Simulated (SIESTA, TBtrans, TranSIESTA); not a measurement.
# Green-function transport: 3 layers of MgO(001) between V(100) leads (relaxed at zero bias, lead layers held), part 3 of 4

Aim: how much does the transmission of 3 layers of MgO(001) between V(100) leads (relaxed at zero bias, lead layers held) hang on the level of theory, and what does each level cost? The current runs along the third cell vector; the first and last atoms are layers of the leads.

SIESTA 5.4.2, TranSIESTA 5.4.2 and TBtrans 5.4.2; PBE, numerical atomic orbitals (DZP), PseudoDojo norm-conserving files converted to PSML; other levels are named step by step (the session's first sound run).

So far. Step 4 (Self-consistent junction, 0 V): The cycle met its tolerances with 114 electrons missing, so this case is not a sound solution and its transmission is not used. The charge balance is the check that shows it. Step 5 (The junction at zero bias, case periodic cell): Counted from each run's Fermi level, the end layer's on-site energies lie 0.0085 eV from those of the bulk electrode, a small step on average.

**6. Transmission at zero bias**

This step: PBE, numerical atomic orbitals (DZP), PseudoDojo norm-conserving files converted to PSML; Hamiltonian of the periodic cell between leads' self-energies (TBtrans 5.4.2).

With the Hamiltonian fixed, the transmission follows on an energy grid along the real axis; no further self-consistency is needed.

File TBT.fdf:

```
TS.Voltage 0 eV
TBT.HS DEV.TSHS
%block TBT.k
  18 0 0 0.0
  0 18 0 0.0
  0 0 1 0.0
%endblock TBT.k
%block TBT.Contour.line
  from -0.62 eV to 0.62 eV
  delta 0.04 eV
  method mid-rule
%endblock TBT.Contour.line
TBT.T.Bulk true
TBT.DOS.Gf true
TBT.T.Eig 0
TBT.Elecs.Eta 0.0001 eV
%include DEV.fdf
```

On the command line:

```sh
> OMP_NUM_THREADS=1 mpirun -n 4 tbtrans TBT.fdf > periodic.tbt0.out
```

What it wrote:

```text
[set-up: chosen lines alone; mixer, timer, moment and ruler lines and repeats of a warning are left out throughout]
                           *  WELCOME TO TBtrans  *
reinit: Reading from file TBT.fdf
reinit: System Label: DEV
tbt: Number of transport k-points = 164
tbt: Electronic temperature (reference)             =  300.0000 K
tbt: No applied bias
tbt:           >> Electrodes <<
tbt: >> Left
tbt:   Chemical shift                               =    0.000000 eV
tbt:   Electronic temperature                       =  300.000000 K
tbt:   Electrode self-energy imaginary Eta          =  0.1000E-03 eV
tbt: >> Right
tbt:   Chemical shift                               =    0.000000 eV
tbt:   Electronic temperature                       =  300.000000 K
tbt:   Electrode self-energy imaginary Eta          =  0.1000E-03 eV
ts:              >> TBtrans contour <<
 Left principal cell is perfect!
 Right principal cell is perfect!
Region (11): [A]-device
  [ 7 -- 17 ]
  [ 1 -- 6 ]
  [ 18 -- 23 ]
  [ 14 -- 17 ]
Region (3): [TRI] device region
tbt: [memory] sum of electrode and sparse: 11.052 MB
tbt: Estimated file size of DEV.TBT.nc: 7.613 MB
[...]
Currents (ensure entire Fermi function window):
Left -> Right, V [V] / I [A]:  0.00000     V /  0.00000     A
Left -> Right, V [V] / P [W]:  0.00000     V /  0.00000     W
```

Wall time 3.8 min (4 MPI ranks of Arm Neoverse V1, shared host); peak memory 0.21 GiB.

Numbers from this step:

```yaml
transmission_at_the_fermi_level: 5.74e-4
open_channels_of_the_lead: 2.537
conductance: 6.54e-4 G₀
conductance_per_area: 5.67e11 S/m²
```

One spin. The transmission by energy, zero at the Fermi level:

| energy (eV) | transmission |
| --- | --- |
| -0.600 | 2.0e-4 |
| -0.560 | 2.3e-4 |
| -0.480 | 3.0e-4 |
| -0.440 | 4.5e-4 |
| -0.360 | 0.00131 |
| -0.320 | 0.00124 |
| -0.240 | 0.00184 |
| -0.200 | 0.00174 |
| -0.160 | 0.00122 |
| -0.080 | 6.9e-4 |
| -0.040 | 6.2e-4 |
| 0.000 | 5.7e-4 |
| 0.040 | 8.1e-4 |
| 0.080 | 6.1e-4 |
| 0.160 | 5.9e-4 |
| 0.200 | 6.3e-4 |
| 0.240 | 4.9e-4 |
| 0.320 | 0.00263 |
| 0.360 | 7.3e-4 |
| 0.400 | 0.00156 |
| 0.440 | 0.00131 |
| 0.480 | 4.0e-4 |
| 0.560 | 4.7e-4 |
| 0.600 | 5.9e-4 |

At the mean Fermi level; k in fractions of b1, b2. Transmission by k, the first 40 of 164 rows:

| k1 | k2 | weight | t |
| --- | --- | --- | --- |
| -0.4444 | 0 | 0.006173 | 0.001698 |
| -0.3889 | 0 | 0.006173 | 7.80e-4 |
| -0.3333 | 0 | 0.006173 | 3.35e-4 |
| -0.2778 | 0 | 0.006173 | 7.62e-5 |
| -0.2222 | 0 | 0.006173 | 3.34e-5 |
| -0.1667 | 0 | 0.006173 | 0.003999 |
| -0.1111 | 0 | 0.006173 | 4.90e-4 |
| -0.05556 | 0 | 0.006173 | 4.56e-6 |
| 0 | 0 | 0.003086 | 3.70e-11 |
| 0.5 | 0 | 0.003086 | 0.002442 |
| -0.4444 | 0.05556 | 0.006173 | 0.002338 |
| -0.3889 | 0.05556 | 0.006173 | 9.47e-4 |
| -0.3333 | 0.05556 | 0.006173 | 6.21e-4 |
| -0.2778 | 0.05556 | 0.006173 | 3.36e-5 |
| -0.2222 | 0.05556 | 0.006173 | 1.22e-5 |
| -0.1667 | 0.05556 | 0.006173 | 0.00112 |
| -0.1111 | 0.05556 | 0.006173 | 3.76e-4 |
| -0.05556 | 0.05556 | 0.006173 | 2.36e-7 |
| 0 | 0.05556 | 0.006173 | 4.56e-6 |
| 0.05556 | 0.05556 | 0.006173 | 2.36e-7 |
| 0.1111 | 0.05556 | 0.006173 | 3.76e-4 |
| 0.1667 | 0.05556 | 0.006173 | 0.00112 |
| 0.2222 | 0.05556 | 0.006173 | 1.22e-5 |
| 0.2778 | 0.05556 | 0.006173 | 3.36e-5 |
| 0.3333 | 0.05556 | 0.006173 | 6.21e-4 |
| 0.3889 | 0.05556 | 0.006173 | 9.47e-4 |
| 0.4444 | 0.05556 | 0.006173 | 0.002338 |
| 0.5 | 0.05556 | 0.006173 | 0.003863 |
| -0.4444 | 0.1111 | 0.006173 | 0.00401 |
| -0.3889 | 0.1111 | 0.006173 | 8.37e-4 |
| -0.3333 | 0.1111 | 0.006173 | 3.17e-4 |
| -0.2778 | 0.1111 | 0.006173 | 1.35e-5 |
| -0.2222 | 0.1111 | 0.006173 | 2.89e-5 |
| -0.1667 | 0.1111 | 0.006173 | 2.33e-4 |
| -0.1111 | 0.1111 | 0.006173 | 4.62e-4 |
| -0.05556 | 0.1111 | 0.006173 | 3.76e-4 |
| 0 | 0.1111 | 0.006173 | 4.90e-4 |
| 0.05556 | 0.1111 | 0.006173 | 3.76e-4 |
| 0.1111 | 0.1111 | 0.006173 | 4.62e-4 |
| 0.1667 | 0.1111 | 0.006173 | 2.33e-4 |

Mulliken DOS an atom, one spin over height of the atomic layer and energy from the Fermi level.

Ten even steps from '_' (0.00 states/eV) to '@' (2.84 states/eV), each cell a mean:
```
....______..__::
__..______..__::
..--______::__::
::**______++..--
::++______@@..==
::==______==..--
::::______::..--
::..______....--
::..______....--
::..______====**
::..______....==
::..______....==
--..______....==
--::______..::==
--::______::::==
--::______::::++
==::______::::**
==::______::::**
==--______::::**
--::______..::**
--::______..::++
==::______::::++
```
Columns: height of the atomic layer (Å) from 9.79 to 22.7 (not evenly spaced); rows upwards: energy from the Fermi level (eV) from -0.6 to 0.6.

One spin. The open channels of the lead by energy, zero at the Fermi level:

energy (eV), open channels of the lead and a bar from the least value:
```
   -0.600       2.10 #################
   -0.560       2.15 ##################
   -0.480       2.15 ##################
   -0.440       2.18 ##################
   -0.360       2.50 ########################
   -0.320       2.57 #########################
   -0.240       2.85 ##############################
   -0.200       2.82 ##############################
   -0.160       2.84 ##############################
   -0.080       2.76 ############################
   -0.040       2.62 ##########################
    0.000       2.54 ########################
    0.040       2.39 ######################
    0.080       2.38 ######################
    0.160       2.18 ##################
    0.200       2.03 ###############
    0.240       1.98 ###############
    0.320       1.71 ##########
    0.360       1.50 ######
    0.440       1.23 #
    0.480       1.23 #
    0.560       1.20 #
    0.600       1.17
```

One spin; device region. The density of states, device by energy, zero at the Fermi level; read off at these points:

| energy (eV) | density of states, device (states/eV) |
| --- | --- |
| -0.600 | 4.66 |
| -0.560 | 4.69 |
| -0.520 | 4.41 |
| -0.480 | 4.33 |
| -0.440 | 5.97 |
| -0.400 | 4.70 |
| -0.360 | 5.18 |
| -0.320 | 5.83 |
| -0.280 | 4.89 |
| -0.240 | 4.60 |
| -0.200 | 4.45 |
| -0.160 | 4.22 |
| -0.120 | 4.31 |
| -0.080 | 3.85 |
| -0.040 | 3.57 |
| 0.000 | 3.36 |
| 0.040 | 3.32 |
| 0.080 | 6.41 |
| 0.120 | 3.13 |
| 0.160 | 3.08 |
| 0.200 | 2.90 |
| 0.240 | 2.86 |
| 0.280 | 3.95 |
| 0.320 | 4.99 |
| 0.360 | 7.37 |
| 0.400 | 5.75 |
| 0.440 | 5.26 |
| 0.480 | 2.94 |
| 0.520 | 2.32 |
| 0.560 | 2.32 |
| 0.600 | 2.16 |

The conductance is 6.5e-4 G0. That is a thermal mean; T at the Fermi level itself gives 5.7e-4 G0, and T(E) is not smooth near it. The layers next to the electrodes carry up to 2.5 times the density of states of their neighbours, as a mean over the energy window, which a clean join to the bulk electrodes would not give, so these densities of states aren't the junction's own. In two junctions of this kind that were run again with their own Hamiltonian in the electrode layers, the excess vanished and the conductance moved by 4 and 5 % (one of them with a smaller broadening too); single k-points can move more. By hand: With G0 = 2e²/h = 77.48 µS, G = 6.5e-4 × 77.48 µS = 0.0507 µS, a resistance of 19.7 MΩ a cell. Per area that is a resistance of 1.76 Ω µm². The largest transmission lies at k = (0.50, 0.11), 0.0081.

**7. Self-consistent junction, 0 V, case basis SZP, periodic cell**

This step: PBE, numerical atomic orbitals (SZP), PseudoDojo norm-conserving files converted to PSML; periodic run of the junction (SIESTA 5.4.2).

Changed here: basis SZP, periodic cell. A smaller basis is cheaper as a rule and a larger one more complete; the conductance shows what that is worth. The electrode was run again at this level first.

File DEV.fdf:

```
SystemLabel DEV
NumberOfAtoms 23
NumberOfSpecies 3
%block ChemicalSpeciesLabel
  1 23 V
  2 8 O
  3 12 Mg
%endblock ChemicalSpeciesLabel
LatticeConstant 1.0 Ang
%block LatticeVectors
  2.990000 0.000000 0.000000
  0.000000 2.990000 0.000000
  0.000000 0.000000 32.460000
%endblock LatticeVectors
AtomicCoordinatesFormat Ang
%block AtomicCoordinatesAndAtomicSpecies
  0.000000 0.000000 0.747500 1
  1.495000 1.495000 2.242500 1
  0.000000 0.000000 3.737500 1
  1.495000 1.495000 5.232500 1
  0.000000 0.000000 6.727500 1
  1.495000 1.495000 8.222500 1
  -0.000000 0.000000 9.790480 1
  1.495000 1.495000 11.089515 1
  1.495000 1.495000 13.320393 2
  -0.000000 0.000000 13.281982 3
  -0.000000 0.000000 15.493292 2
  1.495000 1.495000 15.495060 3
  1.495000 1.495000 17.648499 2
  -0.000000 0.000000 17.671491 3
  1.495000 1.495000 19.860651 1
  0.000000 0.000000 21.159092 1
  1.495000 1.495000 22.703460 1
  0.000000 0.000000 24.237500 1
  1.495000 1.495000 25.732500 1
  0.000000 0.000000 27.227500 1
  1.495000 1.495000 28.722500 1
  0.000000 0.000000 30.217500 1
  1.495000 1.495000 31.712500 1
%endblock AtomicCoordinatesAndAtomicSpecies
XC.Functional GGA
XC.Authors PBE
PAO.BasisSize SZP
PAO.EnergyShift 0.01 Ry
PAO.SplitNorm 0.15
Mesh.Cutoff 300 Ry
ElectronicTemperature 300 K
Spin non-polarized
MaxSCFIterations 200
SCF.MustConverge true
SCF.DM.Tolerance 0.0001
SCF.H.Tolerance 0.001 eV
SCF.Mixer.Method Pulay
SCF.Mixer.Weight 0.05
SCF.Mixer.History 10
WriteMullikenPop 1
%block kgrid.MonkhorstPack
  10 0 0 0.0
  0 10 0 0.0
  0 0 2 0.0
%endblock kgrid.MonkhorstPack
%block TS.Elecs
  Left
  Right
%endblock TS.Elecs
%block TS.Elec.Left
  HS ELEC.TSHS
  DM-init bulk
  chemical-potential Left
  semi-inf-direction -A3
  electrode-position 1
  bulk true
  Eta 0.0001 eV
  Out-of-core true
  tbt.Out-of-core false
%endblock TS.Elec.Left
%block TS.Elec.Right
  HS ELEC.TSHS
  DM-init bulk
  chemical-potential Right
  semi-inf-direction +A3
  electrode-position end -1
  bulk true
  Eta 0.0001 eV
  Out-of-core true
  tbt.Out-of-core false
%endblock TS.Elec.Right
%block TS.ChemPots
  Left
  Right
%endblock TS.ChemPots
%block TS.ChemPot.Left
  mu V/2
  contour.eq
    begin
      C-Left
      T-Left
    end
%endblock TS.ChemPot.Left
%block TS.Contour.C-Left
  part circle
  from -100.0 eV + V/2 to -10 kT + V/2
  points 40
  method g-legendre
%endblock TS.Contour.C-Left
%block TS.Contour.T-Left
  part tail
  from prev to inf
  points 10
  method g-fermi
%endblock TS.Contour.T-Left
%block TS.ChemPot.Right
  mu -V/2
  contour.eq
    begin
      C-Right
      T-Right
    end
%endblock TS.ChemPot.Right
%block TS.Contour.C-Right
  part circle
  from -100.0 eV - V/2 to -10 kT - V/2
  points 40
  method g-legendre
%endblock TS.Contour.C-Right
%block TS.Contour.T-Right
  part tail
  from prev to inf
  points 10
  method g-fermi
%endblock TS.Contour.T-Right
TS.Elecs.Neglect.Principal true
TS.Contours.Eq.Pole 2.5 eV
%block TS.Contours.nEq
  neq
%endblock TS.Contours.nEq
%block TS.Contour.nEq.neq
  part line
  from -|V|/2 - 5 kT to |V|/2 + 5 kT
  delta 0.02 eV
  method mid-rule
%endblock TS.Contour.nEq.neq
Diag.ParallelOverK true
SaveElectrostaticPotential true
DM.UseSaveDM true
SolutionMethod diagon
TS.HS.Save true
```

On the command line:

```sh
> OMP_NUM_THREADS=1 mpirun -n 4 siesta DEV.fdf > szp.scf0.out
```

What it wrote:

```text
[...]
initatomlists: Number of atoms, orbitals, and projectors:     23   272   369
siesta: k-grid: Number of k-points = 116
Attempting to read DM from file... Failed...
InitMesh: MESH = 32 x 32 x 360 = 368640
[...]
iscf     Eharris(eV)        E_KS(eV)     FreeEng(eV)     dDmax    Ef(eV) dHmax(eV)
[...]
scf:   36   -40326.552797   -40326.552796   -40326.611748  0.000008 -5.501606  0.002139
   scf:   37   -40326.552797   -40326.552797   -40326.611749  0.000015 -5.501620  0.002022
   scf:   38   -40326.552799   -40326.552798   -40326.611749  0.000027 -5.501639  0.001613
   scf:   39   -40326.552799   -40326.552798   -40326.611749  0.000013 -5.501664  0.000998
[...]
SCF Convergence by DM+H criterion
max |DM_out - DM_in|         :     0.0000133028
max |H_out - H_in|      (eV) :     0.0009980745
SCF cycle converged after 39 iterations
siesta:         Total =  -40326.552798
siesta:         Fermi =      -5.501664
Job completed
```

It took 2.5 min on 4 MPI ranks; peak memory 0.99 GiB.

Counted from each run's Fermi level, the end layer's on-site energies lie 0.017 eV from those of the bulk electrode, a small step on average. The largest force on an atom between the electrode layers is 0.48 eV/Å.

**8. Transmission at zero bias**

This step: PBE, numerical atomic orbitals (SZP), PseudoDojo norm-conserving files converted to PSML; Hamiltonian of the periodic cell between leads' self-energies (TBtrans 5.4.2).

TBT.fdf is that of step 6.

On the command line:

```sh
> OMP_NUM_THREADS=1 mpirun -n 4 tbtrans TBT.fdf > szp.tbt0.out
```

What it wrote:

```text
[set-up: chosen lines alone; mixer, timer, moment and ruler lines and repeats of a warning are left out throughout]
                           *  WELCOME TO TBtrans  *
reinit: Reading from file TBT.fdf
reinit: System Label: DEV
tbt: Number of transport k-points = 164
tbt: Electronic temperature (reference)             =  300.0000 K
tbt: No applied bias
tbt:           >> Electrodes <<
tbt: >> Left
tbt:   Chemical shift                               =    0.000000 eV
tbt:   Electronic temperature                       =  300.000000 K
[...]
tbt:   Chemical shift                               =    0.000000 eV
tbt:   Electronic temperature                       =  300.000000 K
tbt:   Electrode self-energy imaginary Eta          =  0.1000E-03 eV
ts:              >> TBtrans contour <<
 Left principal cell is perfect!
 Right principal cell is perfect!
Region (11): [A]-device
  [ 7 -- 17 ]
  [ 1 -- 6 ]
  [ 18 -- 23 ]
  [ 14 -- 17 ]
Region (3): [TRI] device region
tbt: [memory] sum of electrode and sparse: 6.863 MB
tbt: Estimated file size of DEV.TBT.nc: 5.343 MB
[...]
Currents (ensure entire Fermi function window):
Left -> Right, V [V] / I [A]:  0.00000     V /  0.00000     A
Left -> Right, V [V] / P [W]:  0.00000     V /  0.00000     W
```

Run time: 73 s. Hardware: 4 MPI ranks; peak memory 0.2 GiB.

One spin. Table of transmission by energy, zero at the Fermi level:

energy (eV), transmission and a bar:
```
   -0.600    0.00167 ######
   -0.560    0.00182 #######
   -0.520    0.00102 ##
   -0.480    0.00097 ##
   -0.440    0.00116 ###
   -0.400    0.00275 ###########
   -0.360    0.00209 ########
   -0.320    0.00302 #############
   -0.280    0.00453 #####################
   -0.240    0.00631 ##############################
   -0.200    0.00388 #################
   -0.160    0.00429 ####################
   -0.120    0.00429 ###################
   -0.080    0.00154 #####
   -0.040    0.00151 #####
    0.000    0.00191 #######
    0.040    0.00130 ####
    0.080    0.00164 ######
    0.120    0.00166 ######
    0.160    0.00127 ####
    0.200    0.00122 ####
    0.240    0.00236 #########
    0.280    0.00163 ######
    0.320    0.00156 #####
    0.360    0.00161 ######
    0.400    0.00289 ############
    0.440    0.00163 ######
    0.480    0.00484 ######################
    0.520    0.00056 
    0.560    0.00055 
    0.600    0.00084 ##
```

The conductance is 0.00166 G0, 2.5 times that of the case periodic cell. That is a thermal mean; T at the Fermi level itself gives 0.00191 G0, and T(E) is not smooth near it. The layers next to the electrodes carry up to 3.0 times the density of states of their neighbours, as a mean over the energy window, which a clean join to the bulk electrodes would not give, so these densities of states aren't the junction's own. In two junctions of this kind that were run again with their own Hamiltonian in the electrode layers, the excess vanished and the conductance moved by 4 and 5 % (one of them with a smaller broadening too); single k-points can move more. Per area that is a resistance of 0.694 Ω µm².

**9. Self-consistent junction, 0 V, case functional LDA, periodic cell**

This step: LDA, numerical atomic orbitals (DZP), PseudoDojo norm-conserving files converted to PSML; periodic run of the junction (SIESTA 5.4.2).

Changed here: functional LDA, periodic cell. The functional moves the levels of the channel against the Fermi level. The electrode was run again at this level first.

Edit DEV.fdf of step 7 so:

```diff
@@ -40,5 +40,5 @@
 %endblock AtomicCoordinatesAndAtomicSpecies
-XC.Functional GGA
-XC.Authors PBE
-PAO.BasisSize SZP
+XC.Functional LDA
+XC.Authors PW92
+PAO.BasisSize DZP
 PAO.EnergyShift 0.01 Ry
```

On the command line:

```sh
> OMP_NUM_THREADS=1 mpirun -n 4 siesta DEV.fdf > lda.scf0.out
```

What it wrote:

```text
[...]
initatomlists: Number of atoms, orbitals, and projectors:     23   389   369
siesta: k-grid: Number of k-points = 116
Attempting to read DM from file... Failed...
InitMesh: MESH = 32 x 32 x 360 = 368640
[...]
iscf     Eharris(eV)        E_KS(eV)     FreeEng(eV)     dDmax    Ef(eV) dHmax(eV)
[...]
scf:   33   -40300.438230   -40300.438230   -40300.501167  0.000022 -6.058224  0.002369
   scf:   34   -40300.438230   -40300.438230   -40300.501167  0.000011 -6.058227  0.001663
   scf:   35   -40300.438231   -40300.438230   -40300.501168  0.000012 -6.058229  0.001495
   scf:   36   -40300.438231   -40300.438231   -40300.501168  0.000054 -6.058243  0.000705
[...]
SCF Convergence by DM+H criterion
max |DM_out - DM_in|         :     0.0000541927
max |H_out - H_in|      (eV) :     0.0007049581
SCF cycle converged after 36 iterations
siesta:         Total =  -40300.438231
siesta:         Fermi =      -6.058243
Job completed
```

Elapsed: 4.9 min, on 4 MPI ranks; peak memory 1.1 GiB.

Counted from each run's Fermi level, the end layer's on-site energies lie 0.0096 eV from those of the bulk electrode, a small step on average. The largest force on an atom between the electrode layers is 0.35 eV/Å.

**10. Transmission at zero bias**

This step: LDA, numerical atomic orbitals (DZP), PseudoDojo norm-conserving files converted to PSML; Hamiltonian of the periodic cell between leads' self-energies (TBtrans 5.4.2).

TBT.fdf is that of step 8.

On the command line:

```sh
> OMP_NUM_THREADS=1 mpirun -n 4 tbtrans TBT.fdf > lda.tbt0.out
```

What it wrote:

```text
[set-up: chosen lines alone; mixer, timer, moment and ruler lines and repeats of a warning are left out throughout]
                           *  WELCOME TO TBtrans  *
reinit: Reading from file TBT.fdf
reinit: System Label: DEV
tbt: Number of transport k-points = 164
tbt: Electronic temperature (reference)             =  300.0000 K
tbt: No applied bias
tbt:           >> Electrodes <<
tbt: >> Left
tbt:   Chemical shift                               =    0.000000 eV
tbt:   Electronic temperature                       =  300.000000 K
[...]
tbt:   Chemical shift                               =    0.000000 eV
tbt:   Electronic temperature                       =  300.000000 K
tbt:   Electrode self-energy imaginary Eta          =  0.1000E-03 eV
ts:              >> TBtrans contour <<
 Left principal cell is perfect!
 Right principal cell is perfect!
Region (11): [A]-device
  [ 7 -- 17 ]
  [ 1 -- 6 ]
  [ 18 -- 23 ]
  [ 14 -- 17 ]
Region (3): [TRI] device region
tbt: [memory] sum of electrode and sparse: 10.655 MB
tbt: Estimated file size of DEV.TBT.nc: 7.612 MB
[...]
Currents (ensure entire Fermi function window):
Left -> Right, V [V] / I [A]:  0.00000     V /  0.00000     A
Left -> Right, V [V] / P [W]:  0.00000     V /  0.00000     W
```

Wall time 3.6 min (4 MPI ranks); peak memory 0.21 GiB.

One spin. Table of transmission by energy, zero at the Fermi level:

| energy (eV) | transmission |
| --- | --- |
| -0.600 | 2.4e-4 |
| -0.560 | 2.1e-4 |
| -0.520 | 2.7e-4 |
| -0.480 | 3.5e-4 |
| -0.440 | 3.2e-4 |
| -0.400 | 6.2e-4 |
| -0.360 | 0.00141 |
| -0.320 | 0.00146 |
| -0.280 | 0.00148 |
| -0.240 | 0.00213 |
| -0.200 | 0.00212 |
| -0.160 | 0.00173 |
| -0.120 | 0.00102 |
| -0.080 | 9.4e-4 |
| -0.040 | 7.7e-4 |
| 0.000 | 7.3e-4 |
| 0.040 | 9.0e-4 |
| 0.080 | 7.4e-4 |
| 0.120 | 7.0e-4 |
| 0.160 | 7.7e-4 |
| 0.200 | 7.3e-4 |
| 0.240 | 7.1e-4 |
| 0.280 | 0.00255 |
| 0.320 | 0.00544 |
| 0.360 | 0.00426 |
| 0.400 | 0.00105 |
| 0.440 | 0.00232 |
| 0.480 | 4.9e-4 |
| 0.520 | 5.7e-4 |
| 0.560 | 6.8e-4 |
| 0.600 | 1.0e-3 |

The conductance is 8.0e-4 G0, 22 % over that of the case periodic cell. That is a thermal mean; T at the Fermi level itself gives 7.3e-4 G0, and T(E) is not smooth near it. Per area that is a resistance of 1.44 Ω µm².

(Part 3 of 4 ends here.)

[Logs are printed without paths, hosts, clocks, repeated set-up lines and the standing remarks that a program may print on its own settings, such as how far it seeks lower states.]

[Hosts, paths, dates, database ids (printed as entryN), source tags and the programs' standing remarks are cut or masked in the printed files.]

[The hand estimate by Mott's formula is printed only where it lies within 25 % of the full integral.]
